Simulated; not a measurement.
# Cost against accuracy in the optics of Te2Pt (model structure)

Aim: to see which settings the spectrum of Te2Pt (model structure) depends on, and what each costs. The cell was made here by substitution or stacking, whether or not such a phase is known.

Calculated with an electronic-structure code; DFT, PBE, plane-wave PAW, default files, scalar-relativistic, independent-particle optical response without local fields.

## (1) The structure

The cell holds 6 atoms: 2 Pt and 4 Te. Cell: a = 4.010 Å, b = 4.010 Å, c = 40.402 Å, α = 90.0°, β = 90.0°, γ = 120.0°. A layer of Te2Pt put 3.1 Å above a layer of Te2Pt on their mean lattice constant, shifted by (0.333, 0.667). Vacuum lies along c. The height across the vacuum is the one that the program set for its solve, not the one typed.

Coordinates:

```cif
data_structure
_symmetry_space_group_name_H-M 'P 1'
_symmetry_Int_Tables_number 1
_cell_length_a 4.0100
_cell_length_b 4.0100
_cell_length_c 40.4020
_cell_angle_alpha 90.000
_cell_angle_beta 90.000
_cell_angle_gamma 120.000
_cell_volume 562.63
loop_
_atom_site_label
_atom_site_type_symbol
_atom_site_fract_x
_atom_site_fract_y
_atom_site_fract_z
_atom_site_occupancy
Pt1 Pt 0.33333 0.66667 0.23019 1
Pt2 Pt 0.66667 0.33333 0.37129 1
Te3 Te 0.00000 0.00000 0.26238 1
Te4 Te 0.66667 0.33333 0.19801 1
Te5 Te 0.33333 0.66667 0.40347 1
Te6 Te 0.00000 0.00000 0.33910 1
```

## (2) Relaxation

Spectra hang on bond lengths, so the cell is first brought to its minimum.

This step: DFT, PBE, plane-wave PAW, default files, scalar-relativistic, relaxation.

File input.yaml:

```yaml
crystal:
  lattice:
    - [4.01, 0.0, 0.0]
    - [-2.005, 3.47276187, 0.0]
    - [0.0, 0.0, 24.30099964]
  atoms:
    - { symbol: Pt, position: [0.33333333, 0.66666667, 0.38271059] }
    - { symbol: Pt, position: [0.66666666, 0.33333334, 0.61728941] }
    - { symbol: Te, position: [0.0, 0.0, 0.43621662] }
    - { symbol: Te, position: [0.66666667, 0.33333333, 0.32920456] }
    - { symbol: Te, position: [0.33333333, 0.66666667, 0.67079544] }
    - { symbol: Te, position: [0.0, 0.0, 0.56378338] }
  periodic: [true, true, false]
kpoints:
  mp_grid: { grid: [8, 8, 1] }
scf:
  occupations: { method: fermi_dirac, width: 0.05 }
hamiltonian:
  xc: pbe
  pseudopotentials: { kind: paw }
  dispersion: d3bj
output:
  forces: true
  stress: true
relax:
  f_tol: 0.02
  max_steps: 50
  cell: {}
```

On the command line:

```console
dft run input.yaml --threads 4 --pin off --max-ram 8192MiB --backend cpu --events-out ev --progress --plain --runs-dir out
```

Numbers of over 12 decimals in the logs are rounded to 6 here.

What it wrote:

```text
[...]
- [-1.989903, 3.446613, 0]
    - [0, 0, 40.402000]
  atoms:
    - { symbol: Pt, position: [0.333333, 0.666667, 0.219528] }
    - { symbol: Pt, position: [0.666667, 0.333333, 0.381952] }
    - { symbol: Te, position: [-9.463268023262283e-18, 3.689117913712146e-18, 0.254231] }
    - { symbol: Te, position: [0.666667, 0.333333, 0.184773] }
    - { symbol: Te, position: [0.333333, 0.666667, 0.416707] }
    - { symbol: Te, position: [-5.956496115733712e-18, 1.0702661728769287e-17, 0.347249] }
[key lines of the parts left out:]
SCF converged after 8 iterations
Free energy (F): -52970.346370 eV
Fermi energy:    -4.316075 eV
P = ½ c Tr σ = -0.0445 N/m
```

It took 18 s on 4 threads of AMD EPYC 9R45, shared host; peak memory 1.3 GiB.

With the open boundary the program solves in a cell lengthened to 40.4 Å along the normal; volumes below are of that cell.

The steps of the relaxation:

| step | energy less that of the first step (eV) | largest force component (eV/Å) | volume (Å³) |
| --- | --- | --- | --- |
| 1 | 0.0000 | 1.0912 | 562.63 |
| 2 | -0.0373 | 0.9605 | 571.28 |
| 3 | -0.2168 | 0.1259 | 566.21 |
| 4 | -0.2301 | 0.0518 | 564.59 |
| 5 | -0.2461 | 0.1057 | 559.54 |
| 6 | -0.2514 | 0.0515 | 555.79 |
| 7 | -0.2523 | 0.0097 | 554.19 |
| 8* | -0.2517 | 0.0097 | 554.19 |

Relaxation steps marked * repeat the geometry before them on a plane-wave basis chosen anew for their cell, so energy and pressure can jump there.

The run keeps the 12 symmetry operations that it works with, so distortions that break them were not tested.

| cell as run | before | after | change |
| --- | --- | --- | --- |
| a (Å) | 4.010 | 3.980 | -0.8 % |
| b (Å) | 4.010 | 3.980 | -0.8 % |

The atoms that moved most (Å, along periodic axes as changes of fractional coordinates times the final cell, across vacuum about the mean position):

| atom | dx | dy | dz | length |
| --- | --- | --- | --- | --- |
| Te5 | 0.000 | 0.000 | 0.535 | 0.535 |
| Te4 | 0.000 | 0.000 | -0.535 | 0.535 |
| Pt1 | 0.000 | 0.000 | -0.431 | 0.431 |
| Pt2 | 0.000 | 0.000 | 0.431 | 0.431 |
| Te3 | 0.000 | 0.000 | -0.329 | 0.329 |
| Te6 | 0.000 | 0.000 | 0.329 | 0.329 |

The relaxed structure:

```xyz
6
Lattice="3.9798 0.0000 0.0000 -1.9899 3.4466 0.0000 0.0000 0.0000 40.4020" Properties=species:S:1:pos:R:3
Pt    0.0000    2.2977    8.8694
Pt    1.9899    1.1489   15.4316
Te    0.0000    0.0000   10.2714
Te    1.9899    1.1489    7.4652
Te    0.0000    2.2977   16.8358
Te    0.0000    0.0000   14.0296
```

The relaxation ends with a largest force component of 0.0097 eV/Å.

## (3) Spectrum

The spectrum is a sum over vertical transitions between filled and empty bands at the fixed density, so many empty bands are needed.

This step: DFT, PBE, plane-wave PAW, default files, scalar-relativistic, independent-particle optical response without local fields.

File input.yaml:

```yaml
crystal:
  lattice:
    - [3.9798063199, 0.0, 0.0]
    - [-1.9899031599, 3.4466133752, 0.0]
    - [0.0, 0.0, 24.37]
  atoms:
    - { symbol: Pt, position: [0.3333333333, 0.6666666667, 0.3653626999] }
    - { symbol: Pt, position: [0.6666666667, 0.3333333333, 0.6346373001] }
    - { symbol: Te, position: [0.0, 0.0, 0.422893973] }
    - { symbol: Te, position: [0.6666666667, 0.3333333333, 0.3077427638] }
    - { symbol: Te, position: [0.3333333333, 0.6666666667, 0.6922572362] }
    - { symbol: Te, position: [0.0, 0.0, 0.577106027] }
kpoints:
  mp_grid: { grid: [8, 8, 1] }
scf:
  occupations: { method: gaussian, width: 0.02 }
hamiltonian:
  xc: pbe
  pseudopotentials: { kind: paw }
output:
  optics:
    e_range: [0, 20]
    de: 0.05
    sigma: 0.1
    nscf_kmesh: { grid: [12, 12, 1] }
    bands: { spectra_wanted_up_to: 20 }
```

What it wrote:

```text
[...]
Crystal: 6 atoms, lattice volume = 334.280 Å³
Basis set: ecut = 420 eV, 6609 PW (Γ)
Bands: 60, of which v1, the nominal top of the filled ones, is band 50 counted from 1 (49 counted from 0)
[...]
k-points: 10 of 64
[...]
SCF 1 converged in 12 iterations: F = -52967.974845 eV  dr2 = 6.82e-12
[...]
SCF converged after 12 iterations
Free energy (F): -52967.974845 eV
[...]
Fermi energy:    3.613706 eV
[...]
(head of the table of spectra)
# eps_inf(xx yy zz) = 15.852273 15.852273 8.096444
# eps_inf_bands = all
# eps_inf_summed_bands(xx yy zz) = 15.805475 15.805475 8.048544
# eps_inf_completed(xx yy zz) = 15.852273 15.852273 8.096444
# k_sum = mesh_cells
# eps2_relative_error = 0.0005
# eps_inf_relative_error = 0.0037
# f_sum_n_eff(xx yy zz) = 68.061160 68.061160 67.522464 of n_electrons = 100.000000
# f_sum_n_eff_momentum_only(xx yy zz) = 38.341333 38.341333 38.144383
# n_bands = 178
# n_bands_set_by = photon_energy
# valid_up_to_ev = 27.959472
# evaluated_top_ev = 128.850000
# all_electron_strengths = true
# band_completion = completed
# lanczos_steps = 7
# wanted_up_to_ev = 20.000000
# change_inside_cells = 0.0009 (estimated)
```

The job ended after 50 s (4 threads; peak memory 1.9 GiB; 3 min of CPU time).

This step gave:

| Quantity | Value |
| --- | --- |
| static polarisability along x | 28.80 Å |
| onset (0.5 % absorbance, or the direct gap if higher) | 0.6087 eV |
| strongest absorbance peak | 4.979 eV |
| peak absorbance | 28.33 % |
| least direct gap on the mesh | 0.6087 eV |
| bands summed | 178 |
| spectra valid up to | 27.96 eV |
| program's estimate of the k-sum error in Im epsilon | 0.05 % |
| electrons in the f-sum | 68.06 |

Absorbance of the free sheet, E ∥ x or y against photon energy; read off at these points:

| photon energy (eV) | absorbance of the free sheet, E ∥ x or y (%) |
| --- | --- |
| 0.00 | 0 |
| 0.50 | 1.86 |
| 1.00 | 16.4 |
| 1.50 | 22.1 |
| 1.65 | 24.0 |
| 2.00 | 19.1 |
| 2.50 | 22.3 |
| 3.00 | 17.6 |
| 3.50 | 13.6 |
| 4.00 | 10.6 |
| 4.50 | 21.4 |
| 5.00 | 28.3 |
| 5.50 | 27.3 |
| 6.00 | 20.2 |
| 6.50 | 15.3 |
| 7.00 | 11.7 |
| 7.50 | 11.0 |
| 8.00 | 11.4 |
| 8.50 | 14.0 |
| 9.00 | 13.1 |
| 9.50 | 18.5 |
| 9.60 | 19.2 |
| 10.00 | 18.0 |
| 10.50 | 16.5 |
| 11.00 | 16.7 |
| 11.50 | 14.2 |
| 12.00 | 12.9 |
| 12.50 | 11.6 |
| 13.00 | 11.9 |
| 13.50 | 10.4 |
| 14.00 | 8.54 |
| 14.50 | 8.14 |
| 15.00 | 8.66 |
| 15.50 | 8.30 |
| 16.00 | 6.52 |
| 16.50 | 6.42 |
| 17.00 | 6.13 |
| 17.50 | 5.49 |
| 18.00 | 5.35 |
| 18.50 | 5.18 |
| 19.00 | 5.30 |
| 19.50 | 5.53 |
| 20.00 | 5.61 |

The most distinct maxima of the absorbance of the free sheet, E ∥ x or y lie at 1.65, 2.45, 5.00 and 9.60 eV, the highest at 5 eV. 

## (4) Spin-orbit coupling

Does spin-orbit coupling matter here? It needs spinor wave functions, so it costs several times more.

This step: DFT, PBE, plane-wave PAW, default files, with spin-orbit coupling, independent-particle optical response without local fields.

input.yaml, as its differences from that of step 3:

```diff
@@ -18,3 +18,6 @@
   xc: pbe
-  pseudopotentials: { kind: paw }
+  pseudopotentials: { kind: paw_fr }
+magnetization:
+  noncollinear: true
+  spin_orbit: true
 output:
```

What it wrote:

```text
[...]
Crystal: 6 atoms, lattice volume = 334.280 Å³
Basis set: ecut = 420 eV, 6609 PW (Γ)
Bands: 120, of which v1, the nominal top of the filled ones, is band 100 counted from 1 (99 counted from 0)
[...]
k-points: 10 of 64
[...]
SCF 1 converged in 15 iterations: F = -53047.963194 eV  dr2 = 2.98e-12
[...]
SCF converged after 15 iterations
Magnetization: |M| = 0.0000 μB,  M = (+0.0000, +0.0000, +0.0000) μB
[...]
Free energy (F): -53047.963194 eV
[...]
Fermi energy:    3.738939 eV
[...]
(head of the table of spectra)
# eps_inf(xx yy zz) = 16.976472 16.976472 8.203995
# eps_inf_bands = all
# eps_inf_summed_bands(xx yy zz) = 16.930802 16.930802 8.157308
# eps_inf_completed(xx yy zz) = 16.976472 16.976472 8.203995
# k_sum = mesh_cells
# eps2_relative_error = 0.0005
# eps_inf_relative_error = 0.0037
# f_sum_n_eff(xx yy zz) = 68.730003 68.730003 68.151538 of n_electrons = 100.000000
# f_sum_n_eff_momentum_only(xx yy zz) = 38.615173 38.615173 38.433012
# n_bands = 360
# n_bands_set_by = photon_energy
# valid_up_to_ev = 28.225724
# evaluated_top_ev = 128.750000
# all_electron_strengths = true
# band_completion = completed
# lanczos_steps = 7
# wanted_up_to_ev = 20.000000
# change_inside_cells = 0.0009 (estimated)
```

It took 13 min on 4 threads; peak memory 6.2 GiB.

Numbers from this step:

* static polarisability along x: 30.98 Å
* onset (0.5 % absorbance, or the direct gap if higher): 0.5174 eV
* strongest absorbance peak: 5.448 eV
* peak absorbance: 26.16 %
* least direct gap on the mesh: 0.5174 eV
* bands summed: 360
* spectra valid up to: 28.23 eV
* electrons in the f-sum: 68.73

The absorbance of the free sheet has structure finer than the step of the table below, so its rows give means over 0.5 eV, whole bins alone (the curve runs from 0 to 20 eV). Peaks (eV: height): base run 1.65: 24.0, 2.45: 23.0, 5.00: 28.3, 9.60: 19.2; spin-orbit coupling 1.60: 21.6, 2.65: 21.6, 4.65: 25.8, 5.45: 26.2, 9.55: 18.3.

The runs together. Table of absorbance of the free sheet by photon energy; means over each step:

| photon energy (eV) | base run (%) | spin-orbit coupling (%) |
| --- | --- | --- |
| 0.5 | 1.59 | 2.59 |
| 1.0 | 13.6 | 14.6 |
| 1.5 | 21.5 | 19.8 |
| 2.0 | 21.0 | 18.9 |
| 2.5 | 21.7 | 20.4 |
| 3.0 | 17.9 | 18.3 |
| 3.5 | 14.5 | 16.0 |
| 4.0 | 10.9 | 14.8 |
| 4.5 | 19.3 | 22.3 |
| 5.0 | 27.2 | 23.4 |
| 5.5 | 26.3 | 24.3 |
| 6.0 | 20.5 | 21.1 |
| 6.5 | 15.9 | 16.4 |
| 7.0 | 11.8 | 12.8 |
| 7.5 | 10.8 | 12.1 |
| 8.0 | 11.6 | 12.6 |
| 8.5 | 13.8 | 13.8 |
| 9.0 | 13.4 | 13.8 |
| 9.5 | 17.6 | 17.6 |
| 10.0 | 17.7 | 16.3 |
| 10.5 | 16.6 | 15.9 |
| 11.0 | 16.7 | 15.8 |
| 11.5 | 14.5 | 14.6 |
| 12.0 | 13.0 | 13.3 |
| 12.5 | 11.7 | 12.2 |
| 13.0 | 11.6 | 11.7 |
| 13.5 | 10.2 | 10.0 |
| 14.0 | 8.48 | 8.88 |
| 14.5 | 8.14 | 8.44 |
| 15.0 | 8.40 | 8.28 |
| 15.5 | 7.84 | 7.46 |
| 16.0 | 6.65 | 7.01 |
| 16.5 | 6.47 | 6.44 |
| 17.0 | 6.18 | 6.30 |
| 17.5 | 5.74 | 5.82 |
| 18.0 | 5.37 | 5.43 |
| 18.5 | 5.03 | 5.25 |
| 19.0 | 5.35 | 5.30 |
| 19.5 | 5.61 | 5.56 |

The static polarisability goes from 28.8 to 31.0 Å, the least direct gap goes from 0.609 to 0.517 eV, the onset goes from 0.609 to 0.517 eV and the strongest peak goes from 4.98 to 5.45 eV, at 16 times the base run's time.

## (5) Results

```
static polarisability along x                         : 28.8 Å
onset (0.5 % absorbance, or the direct gap if higher) : 0.609 eV
strongest absorbance peak                             : 4.98 eV
peak absorbance                                       : 28.3 %
```

The static polarisability moves in “spin-orbit coupling” (+8 %). Lines 0.1 eV wide carry a tail of absorption under the direct gap, past the threshold already at 0.42 eV. Excitons and phonon-assisted transitions are missing, and so are local fields; PBE gaps are as a rule too small, which pulls the onset down and the polarisability up. In the base run ε includes the program's bounded estimate of what the bands above those summed add. Spin-orbit coupling is left out of the base run although heavy atoms are present. In the base run the cell is 24.4 Å high, and the in-plane polarisability is (ε − 1) times that height over 4π; a run in another cell uses its own height.

[Logs are printed without paths, hosts, clocks, repeated set-up lines and the standing remarks that a program may print on its own settings, such as how far it seeks lower states.]

[Hosts, paths, dates, database ids (printed as entryN), source tags and the programs' standing remarks are cut or masked in the printed files.]
